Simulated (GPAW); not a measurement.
# Screening of a field by 2H-CrSSe monolayer, part 2 of 2

How does 2H-CrSSe monolayer screen a perpendicular field?

GPAW 26.7.0; GPAW, PAW setups; layer in a repeated cell with vacuum, relaxation of atoms and in-plane cell (the session's first sound run).

So far. Step 8 (Field on): The dipole is now -0.0142 e Å, against -0.039 in the run without a field.

**9. In a field**

Level of this step: GPAW, PAW setups; slab in vacuum (GPAW).

Contents of run.py:

```python
import json
import numpy as np
from ase import Atoms
from gpaw import GPAW, PW
from gpaw.external import ConstantElectricField

slab = Atoms(
    ['Se', 'Cr', 'S'],
    positions=[
        [-0.00000, 1.80634, 7.00000],
        [0.00000, -0.00000, 8.61605],
        [-0.00000, 1.80634, 10.04822]],
    cell=[[3.12867, 0.0, 0.0], [-1.56434, 2.70951, 0.0], [0.0, 0.0, 17.0482]],
    pbc=[True, True, False])

slab.calc = GPAW(mode=PW(400), xc='PBE', kpts={'size': (12, 12, 1), 'gamma': True},
                 occupations={'name': 'fermi-dirac', 'width': 0.05}, nbands='160%',
                 convergence={'density': 1e-05}, maxiter=200,
                 poissonsolver={'dipolelayer': 'xy'},
                 external=ConstantElectricField(0.2, [0, 0, 1]),
                 symmetry={'tolerance': 1e-3}, txt='slab.txt')
result = {}
energy = slab.get_potential_energy()
fermi = slab.calc.get_fermi_level()
v = slab.calc.get_electrostatic_potential().mean((0, 1)) - fermi
n = slab.calc.get_pseudo_density().mean((0, 1))
L = slab.cell[2, 2]
z = np.arange(len(v)) * L / len(v)
low, high = slab.positions[:, 2].min(), slab.positions[:, 2].max()
below, above = np.interp([low - 4.8, high + 4.8], z, v)
slopes = [np.interp(x, z, np.gradient(v, z)) for x in (low - 4.8, high + 4.8)]
eps = np.array([[slab.calc.get_eigenvalues(k, s) for k in range(len(slab.calc.get_ibz_k_points()))]
                for s in range(slab.calc.get_number_of_spins())]) - fermi
top, bottom = eps[eps < 0].max(), eps[eps > 0].min()
dipole = slab.get_dipole_moment()[2]
print(f'energy {energy:.4f} eV, Fermi level {fermi:.4f} eV, dipole {dipole:.5f} e A')
print(f'potential 4.8 A off the faces, from the Fermi level: lower {below:.4f} eV, upper {above:.4f} eV')
print(f'slope of the potential there: lower {slopes[0]:.5f}, upper {slopes[1]:.5f} eV/A')
print(f'nearest levels on the mesh: {top:.4f} and {bottom:.4f} eV')
print('magnetic moment', round(slab.get_magnetic_moment(), 3))
result.update(energy=energy, fermi=fermi, dipole=dipole, below=below, above=above, slopes=slopes, edges=[top, bottom],
              z=z.tolist(), v=v.tolist(), n=n.tolist(), positions=slab.positions.tolist(),
              forces=slab.get_forces(apply_constraint=False).tolist(), moments=slab.get_magnetic_moments().tolist())
json.dump(result, open('result.json', 'w'))
```

On the command line:

```sh
$ OMP_NUM_THREADS=1 OPENBLAS_NUM_THREADS=1 python run.py
```

What it wrote:

```text
energy -18.6013 eV, Fermi level -0.5597 eV, dipole 0.01043 e A
potential 4.8 A off the faces, from the Fermi level: lower 5.2744 eV, upper 5.0517 eV
slope of the potential there: lower -0.00027, upper 0.00012 eV/A
nearest levels on the mesh: -0.4309 and 0.3803 eV
magnetic moment 0.0
```

The job ended after 30 s (1 thread of AMD EPYC 9R14 (Zen 4), shared host; peak memory 0.26 GiB).

Electrostatic potential energy of an electron (without an applied field's), less the Fermi level, planar mean against z:

z (Å), electrostatic potential energy of an electron (without an applied field's), less the Fermi level, planar mean (eV) and a bar from the least value:
```
      0.0        5.2 ##############################
      0.5        5.3 ##############################
      1.0        5.3 ##############################
      1.5        5.3 ##############################
      2.0        5.3 ##############################
      2.5        5.3 ##############################
      3.0        5.3 ##############################
      3.5        5.3 ##############################
      4.0        5.3 ##############################
      4.5        5.2 ##############################
      5.0        5.1 ##############################
      5.5        4.5 #############################
      6.0        2.1 ###########################
      6.5       -7.5 ################
      7.0      -23.2 
      7.5       -9.3 ###############
      8.0       -5.7 ##################
      8.5      -14.4 #########
      9.0       -9.8 ##############
      9.5       -7.2 #################
     10.0      -19.7 ####
     10.5       -6.7 #################
     11.0        2.4 ###########################
     11.5        4.5 #############################
     12.0        4.9 ##############################
     12.5        5.0 ##############################
     13.0        5.0 ##############################
     13.5        5.1 ##############################
     14.0        5.1 ##############################
     14.5        5.1 ##############################
     15.0        5.1 ##############################
     15.5        5.1 ##############################
     16.0        5.1 ##############################
     16.5        5.1 ##############################
```

The dipole is now 0.0104 e Å, against -0.039 in the run without a field.

**10. Field on**

Changes to run.py since step 9:

```diff
@@ -19,3 +19,3 @@
                  poissonsolver={'dipolelayer': 'xy'},
-                 external=ConstantElectricField(0.2, [0, 0, 1]),
+                 external=ConstantElectricField(0.3, [0, 0, 1]),
                  symmetry={'tolerance': 1e-3}, txt='slab.txt')
```

What it wrote:

```text
energy -18.6036 eV, Fermi level -0.5649 eV, dipole 0.03512 e A
potential 4.8 A off the faces, from the Fermi level: lower 5.5466 eV, upper 4.7971 eV
slope of the potential there: lower -0.00032, upper 0.00010 eV/A
nearest levels on the mesh: -0.4268 and 0.3779 eV
magnetic moment 0.0
```

The job ended after 31 s (1 thread; peak memory 0.26 GiB).

The electrostatic potential energy of an electron (without an applied field's), less the Fermi level, planar mean by z:

```csv
z (Å),"electrostatic potential energy of an electron (without an applied field's), less the Fermi level, planar mean (eV)"
0.0,5.17
0.5,5.55
1.0,5.55
1.5,5.55
2.0,5.55
2.5,5.55
3.0,5.55
3.5,5.54
4.0,5.54
4.5,5.50
5.0,5.37
5.5,4.79
6.0,2.31
6.5,-7.36
7.0,-23.0
7.5,-9.23
8.0,-5.61
8.5,-14.4
9.0,-9.82
9.5,-7.27
10.0,-19.9
10.5,-6.86
11.0,2.20
11.5,4.28
12.0,4.69
12.5,4.77
13.0,4.79
13.5,4.80
14.0,4.80
14.5,4.80
15.0,4.80
15.5,4.80
16.0,4.80
16.5,4.80
```

The dipole is now 0.0351 e Å, against -0.039 in the run without a field.

**11. The series**

The members are put on one axis.

This step: induced dipole against applied field (GPAW 26.7.0).

The dipole along the normal by field:

```csv
field (V/Å),dipole along the normal (e·Å)
-0.200,-0.0881
-0.100,-0.0635
-0.050,-0.0512
0.000,-0.0387
0.050,-0.0265
0.100,-0.0142
0.200,0.0104
0.300,0.0351
```

**12. What came out**

```json
{
  "work function, upper and lower face (Fermi level placed in the gap by the smearing)": "5.564 and 4.734 eV",
  "ionisation energy from the upper face (highest filled level on the mesh)": "6.00 eV",
  "electron affinity from the upper face (lowest empty Kohn-Sham level on the mesh)": "5.18 eV",
  "dipole along the normal": "-0.0387 e Å",
  "induced dipole per field": "0.246 e Å per V/Å",
  "out-of-plane polarisability per area, α/(ε0 A)": "5.26 Å"
}
```

The field induces 0.246 e Å per V/Å, a polarisable thickness α/(ε0 A) of 5.26 Å beside 3.05 Å between the outermost nuclei. A perfect conductor would give the distance between its two image planes; a dielectric of thickness t gives t(1 - 1/ε). The two faces differ by 0.83 eV, the step that the slab's dipole makes (e p/(ε0 A) gives 0.83 eV), so the dipole layer is needed. The levels nearest the Fermi level on the mesh lie 0.824 eV apart, so the slab is gapped there: the smearing puts the Fermi level inside the gap, and from either face the ionisation energy is the work function plus 0.44 eV. Both are Kohn-Sham levels on the mesh, and semilocal gaps are too small, so the affinity tends to come out too large and the ionisation energy too small. The induced dipole is linear in the field over this range. The relaxation of atoms and cell ran in a fully periodic cell without the dipole layer, so the atoms of this polar layer felt a small spurious field. The runs had no spin polarisation, so a magnetic state, which thin layers of d-metal atoms can have, wasn't tested. The layer's cell and atoms come from the relaxation; spin-orbit coupling and temperature are left out.

[Logs are printed without paths, hosts, clocks, repeated set-up lines and the standing remarks that a program may print on its own settings, such as how far it seeks lower states.]

[Hosts, paths, dates, database ids (printed as entryN), source tags and the programs' standing remarks are cut or masked in the printed files.]
